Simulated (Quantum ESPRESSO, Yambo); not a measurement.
# Quasiparticle gap of GeSe (puckered monolayer (GeS type)) in Yambo, part 2 of 3

How does a plane-wave GW calculation on GeSe (puckered monolayer (GeS type)) run from the first input to the gap?

Quantum ESPRESSO 7.5 and Yambo 5.3.0; PBE and many-body steps on it, plane waves. Known limits of the many-body steps: not at the basis limit; no spin-orbit coupling.

So far. Step 2 (Ground state): The gap is direct, at (0.375, 0.000, 0.000). Step 3 (Bands along the symmetry lines): The gap is 1.208 eV, as in the run before at this level.

### 4. Empty states on the mesh, 6×6×1 mesh, 113 bands

Level of this step: DFT, PBE, plane waves, norm-conserving pseudopotentials (Quantum ESPRESSO).

The sums over transitions need many empty states on a uniform mesh; this step solves for them.

pw.in

```
&control
  calculation = 'nscf'
  prefix = 'x'
  outdir = 'o'
  pseudo_dir = 'pseudo'
/
&system
  ibrav = 0
  nat = 4
  ntyp = 2
  ecutwfc = 116.0
  nbnd = 113
  force_symmorphic = .true.
/
&electrons
  conv_thr = 1e-9
  electron_maxstep = 80
  diago_full_acc = .true.
  diago_thr_init = 5e-6
/
ATOMIC_SPECIES
  Ge 72.63 Ge.upf
  Se 78.971 Se.upf
CELL_PARAMETERS angstrom
  4.2642688450 0.0000000000 0.0000000000
  0.0000000000 3.9777606120 0.0000000000
  0.0000000000 0.0000000000 14.0000000000
ATOMIC_POSITIONS crystal
  Ge 0.0923255785 0.0000000000 0.5864094126
  Se 0.5076744214 0.5000000000 0.5932777067
  Ge 0.5923255785 0.5000000000 0.4135901136
  Se 0.0076744214 0.0000000000 0.4067218195
K_POINTS automatic
  6 6 1 0 0 0
```

The run is started by

```sh
OMP_NUM_THREADS=1 mpirun -n 8 pw.x -nk 4 -in pw.in > pw.out
```

The log of the run:

```text
[banner, memory and clock lines left out]
Program PWSCF v.7.5 starts

     Atomic positions and unit cell read from directory:
     o/x.save/

     Message from routine setup:
     using ibrav=0 with symmetry is DISCOURAGED, use correct ibrav instead

     bravais-lattice index     =            0
     lattice parameter (alat)  =       8.0583  a.u.
     unit-cell volume          =    1602.5362 (a.u.)^3
     number of atoms/cell      =            4
     number of atomic types    =            2
     number of electrons       =        92.00
     number of Kohn-Sham states=          113
     kinetic-energy cutoff     =     116.0000  Ry
     charge density cutoff     =     464.0000  Ry
     Exchange-correlation= PBE
                           (   1   4   3   4   0   0   0)

     celldm(1)=   8.058300  celldm(2)=   0.000000  celldm(3)=   0.000000
     celldm(4)=   0.000000  celldm(5)=   0.000000  celldm(6)=   0.000000

     crystal axes: (cart. coord. in units of alat)
               a(1) = (   1.000000   0.000000   0.000000 )
               a(2) = (   0.000000   0.932812   0.000000 )
               a(3) = (   0.000000   0.000000   3.283095 )

     reciprocal axes: (cart. coord. in units 2 pi/alat)
               b(1) = (  1.000000  0.000000  0.000000 )
               b(2) = (  0.000000  1.072028  0.000000 )
               b(3) = (  0.000000  0.000000  0.304591 )
     Pseudo is Norm-conserving + core correction, Zval = 22.0
     Generated using ONCVPSP code by D. R. Hamann
     Using radial grid of 1560 points,  6 beta functions with:
     Pseudo is Norm-conserving + core correction, Zval = 24.0
     Generated using ONCVPSP code by D. R. Hamann
     Using radial grid of 1214 points,  6 beta functions with:
     Ge               22.00    72.63000     Ge( 1.00)
     Se               24.00    78.97100     Se( 1.00)

      2 Sym. Ops. (no inversion) found

   Cartesian axes

     site n.     atom                  positions (alat units)
         1        Ge     tau(   1) = (   0.0923256   0.0000000   1.9252378  )
         2        Se     tau(   2) = (   0.5076744   0.4664059   1.9477871  )
         3        Ge     tau(   3) = (   0.5923256   0.4664059   1.3578557  )
         4        Se     tau(   4) = (   0.0076744   0.0000000   1.3353064  )

     number of k points=    16
                       cart. coord. in units 2pi/alat
        k(    1) = (   0.0000000   0.0000000   0.0000000), wk =   0.0555556
        k(    2) = (   0.0000000   0.1786713   0.0000000), wk =   0.1111111
        k(    3) = (   0.0000000   0.3573425   0.0000000), wk =   0.1111111
[...]
[... 4 further rows ...]
        k(   15) = (  -0.5000000   0.3573425   0.0000000), wk =   0.1111111
        k(   16) = (  -0.5000000  -0.5360138   0.0000000), wk =   0.0555556

     Dense  grid:   270529 G-vectors     FFT dimensions: (  60,  54, 192)

     The potential is recalculated from file :
     o/x.save/charge-density

     Starting wfcs are   52 randomized atomic wfcs +   61 random wfcs

     Band Structure Calculation

     End of band structure calculation

          k = 0.0000 0.0000 0.0000 ( 33753 PWs)   bands (ev):

  -206.7356-206.7355-162.5736-162.5736-146.2237-146.2237-146.2217-146.2216
  -146.1900-146.1899-109.7190-109.7190-109.7181-109.7180-109.6843-109.6843
   -46.3992 -46.3991 -46.3990 -46.3988 -46.3710 -46.3709 -46.3672 -46.3671
   -46.3586 -46.3583 -23.4418 -23.4392 -23.4367 -23.4362 -23.4201 -23.4108
   -23.4074 -23.4031 -23.4011 -23.3954 -12.9026 -11.5653  -6.1607  -4.8070
[...]
[... 3 further rows ...]
[...]
25.3175

          k = 0.0000 0.1787 0.0000 ( 33828 PWs)   bands (ev):

  -206.7356-206.7355-162.5736-162.5736-146.2238-146.2237-146.2217-146.2216
  -146.1900-146.1899-109.7190-109.7190-109.7181-109.7180-109.6843-109.6843
[...]
[... 3 further rows ...]
[...]
26.0891

          k = 0.0000 0.3573 0.0000 ( 33844 PWs)   bands (ev):

  -206.7356-206.7355-162.5736-162.5736-146.2237-146.2237-146.2217-146.2216
  -146.1900-146.1899-109.7190-109.7190-109.7181-109.7180-109.6843-109.6843
[...]
15.0817  15.5118  15.6631  15.8447  16.2968  16.4724  16.5674  16.9306
     [... 3 further rows ...]
    23.9998  24.0046  24.1808  24.3952  24.8177  24.8878  24.9268  25.1523
    25.6089

          k = 0.0000-0.5360 0.0000 ( 33802 PWs)   bands (ev):

     [... further k-points ...]

     highest occupied, lowest unoccupied level (ev):     0.9846    2.5719

     XML data file, pseudopotentials, collected wavefunctions
```

Elapsed: 60 s, on 8 MPI ranks of Arm Neoverse V2, shared host; peak memory 2 GiB; 8 min of CPU time.

Numbers from this step:

```yaml
gap: 1.587 eV
k_of_the_valence_top: 0.3333, 0, 0
k_of_the_conduction_bottom: 0, 0.3333, 0
least_direct_gap: 1.591 eV
k_points_computed: 16
lowest_point_of_the_top_converged_band_above_the_valence_top: 24.33 eV
```

On this mesh the gap is 1.587 eV. The earlier step found 1.208 eV, so this mesh misses an edge.

### 5. Conversion and set-up

This step: Yambo 5.3.0; conversion and set-up on PBE, plane waves, norm-conserving pseudopotentials.

The states are converted to the many-body program's format and the q mesh is built.

The run is started by

```sh
(cd o/x.save; p2y > p2y.log; mv SAVE ../..); yambo > setup.log
```

The log of the run:

```text
 Yambo, version 5.3.0

 [02] CORE Variables Setup
 =========================

  [02.01] Unit cells
  ==================

  Cell kind             :  Unknown
  Atoms in the cell     :  Ge  Se
  number of Ge atoms    :  2
  number of Se atoms    :  2

  List of atomic masses
  Mass of Ge    :  72.63000
  Mass of Se    :  78.97100

  List of atomic coordinates    : [cc]
  Ge1       :   0.74399   0.00000  15.51414  order 1
  Ge2       :   4.77314   3.75844  10.94201  order 3
  Se1       :   4.09099   3.75844  15.69585  order 2
  Se2       :   0.06184   0.00000  10.76030  order 4

  Alat factors          :   8.05830   7.51688  26.45617 [a.u.]
  Direct lattice volume :   1602.54    [a.u.]
  Direct lattice vectors:  A[ 1 ]  A[ 2 ]  A[ 3 ]
   A[ 1 ]:  1.000000  0.000000  0.000000  [iru]
   8.058300  0.000000  0.000000  [cc]
   A[ 2 ]:  0.000000  1.000000  0.000000  [iru]
   0.000000  7.516878  0.000000  [cc]
   A[ 3 ]:  0.000000  0.000000  1.000000  [iru]
    0.00000   0.00000  26.45617  [cc]

  Recip. lattice volume :  0.154786 [a.u.]
  Recip. lattice vectors:  B[ 1 ]  B[ 2 ]  B[ 3 ]
   B[ 1 ]:  1.000000  0.000000  0.000000  [iku]
   0.779716  0.000000  0.000000  [cc]
   B[ 2 ]:  0.000000  1.000000  0.000000  [iku]
   0.000000  0.835877  0.000000  [cc]
   B[ 3 ]:  0.000000  0.000000  1.000000  [iku]
   0.000000  0.000000  0.237494  [cc]

  [02.02] Symmetries
  ==================

  Inversion symmetry    : yes
  Spatial inversion     : no
  Inversion index       :  3
  K-space Time-reversal : yes
  Magnetic symmetries   : no
  Time-reversal derived K-space symmetries:   3   4
  Group table correct   : yes
  Symmetries units      :  [cc]

   [S 1]:  1.000000  0.000000  0.000000  0.000000  1.000000  0.000000  0.000000  0.000000  1.000000
   [S 2]:  1.000000  0.000000  0.000000  0.000000 -1.000000  0.000000  0.000000  0.000000  1.000000
   [S*3]: -1.000000 -0.000000 -0.000000 -0.000000 -1.000000 -0.000000 -0.000000 -0.000000 -1.000000
   [S*4]: -1.000000 -0.000000 -0.000000 -0.000000  1.000000 -0.000000 -0.000000 -0.000000 -1.000000

  [02.03] Reciprocal space
  ========================

  nG shells         :   35170
  nG charge         :  270529
  nG WFs            :   39213
  nC WFs            :   33864
  G-vecs. in first 80 shells:  [ Number ]
    1   3   5   7   9  13  15  19  23
    25   29   33   37   41   49   51   55   63
    67   75   79   81   85   93   95   99  103
[...]
349   353   355   359   367   375   383   387
  ...
  Shell energy in first 80 shells:  [ mHa ]
[...]
2108.89      2152.59      2154.26      2231.18      2270.30      2284.34      2406.40      2412.64      2458.24
    2580.52      2588.32      2597.80      2613.29      2633.69      2641.50      2716.62      2726.10      2735.81
    2764.01      2779.27      2820.17      2848.61      2867.11      2937.66      2947.14      2989.62
  ...

[...]
K [15]         [rlu]: -0.500000  0.333333  0.000000
         WF components:   33830
  K [16]         [rlu]: -0.500000 -0.500000  0.000000
         WF components:   33796

  [02.05] Energies & Occupations
  ==============================

  [X] === General ===
  [X] Electronic Temperature                        :  0.000000  0.000000 [eV K]
  [X] Bosonic    Temperature                        :  0.000000  0.000000 [eV K]
  [X] Finite Temperature mode                       : no
  [X] El. density                                   :  0.38742E+24 [cm-3]
  [X] Fermi Level                                   :  0.984568 [eV]

  [X] === Gaps and Widths ===
  [X] Conduction Band Min                           :  1.587301 [eV]
  [X] Valence Band Max                              :  0.000000 [eV]
  [X] Filled Bands                                  :   46
  [X] Empty Bands                                   :   47  113
  [X] Direct Gap                                    :  1.590704 [eV]
  [X] Direct Gap localized at k                     :   9
  [X] Indirect Gap                                  :  1.587301 [eV]
  [X] Indirect Gap between kpts                     :   9   3
  [X] Last valence band width                       :  1.655787 [eV]
  [X] 1st conduction band width                     :  1.753922 [eV]

  E @ K [ 1]:  [eV]
  -207.7201 -207.7201 -163.5582 -163.5582 -147.2083 -147.2082 -147.2062 -147.2062
[...]
occ @ K [ 1]
[...]
E @ K [ 2]:  [eV]
[...]
occ @ K [ 2]
[...]
E @ K [ 3]:  [eV]
[...]
occ @ K [ 3]
[...]
E @ K [ 8]:  [eV]
[...]
occ @ K [ 8]
[...]
E @ K [ 9]:  [eV]
[...]
occ @ K [ 9]
[...]
E @ K [10]:  [eV]
[...]
occ @ K [10]
[...]
E @ K [11]:  [eV]
[...]
occ @ K [11]
[...]
E @ K [12]:  [eV]
[...]
occ @ K [12]
[...]
E @ K [13]:  [eV]
[...]
occ @ K [13]
[...]
E @ K [14]:  [eV]
[...]
occ @ K [14]
[...]
E @ K [15]:  [eV]
[...]
occ @ K [15]
[...]
E @ K [16]:  [eV]
[...]
occ @ K [16]
[...]
0.000000  0.000000  0.000000  0.000000  0.000000  0.000000  0.000000  0.000000
   0.000000  0.000000  0.000000  0.000000  0.000000  0.000000  0.000000  0.000000

 [03] Transferred momenta grid and indexing
 ==========================================

 IBZ Q-points                                      :  16
 BZ  Q-points                                      :   36

 K/Q-points units:
 rlu = crystal or reduced units; cc = cartesian coordinates; iku = interal k-units

 Q [ 1]         [rlu]:  0.000000  0.000000  0.000000
 Q [ 2]         [rlu]:  0.000000  0.166667  0.000000
 Q [ 3]         [rlu]:  0.000000  0.333333  0.000000
[...]
Q [ 8]         [rlu]:  0.166667 -0.500000  0.000000
 Q [ 9]         [rlu]:  0.333333  0.000000  0.000000
 Q [10]         [rlu]:  0.333333  0.166667  0.000000
     [... 4 further rows ...]
 Q [15]         [rlu]: -0.500000  0.333333  0.000000
 Q [16]         [rlu]: -0.500000 -0.500000  0.000000

  [03.01] X indexes
  =================

   [03.01.01] Sigma indexes
   ========================

 [06] Game Over & Game summary
```

(Part 2 of 3 ends here.)

[Paths, hosts, dates, memory and timing lines, banners, echoed tables and standing remarks are left out of the program output.]

[Logs are printed without paths, hosts, clocks, repeated set-up lines and the standing remarks that a program may print on its own settings, such as how far it seeks lower states.]

[Runs of the session that timed out or met a known fault of the program may be left out.]

[Hosts, paths, dates, database ids (printed as entryN), source tags and the programs' standing remarks are cut or masked in the printed files.]
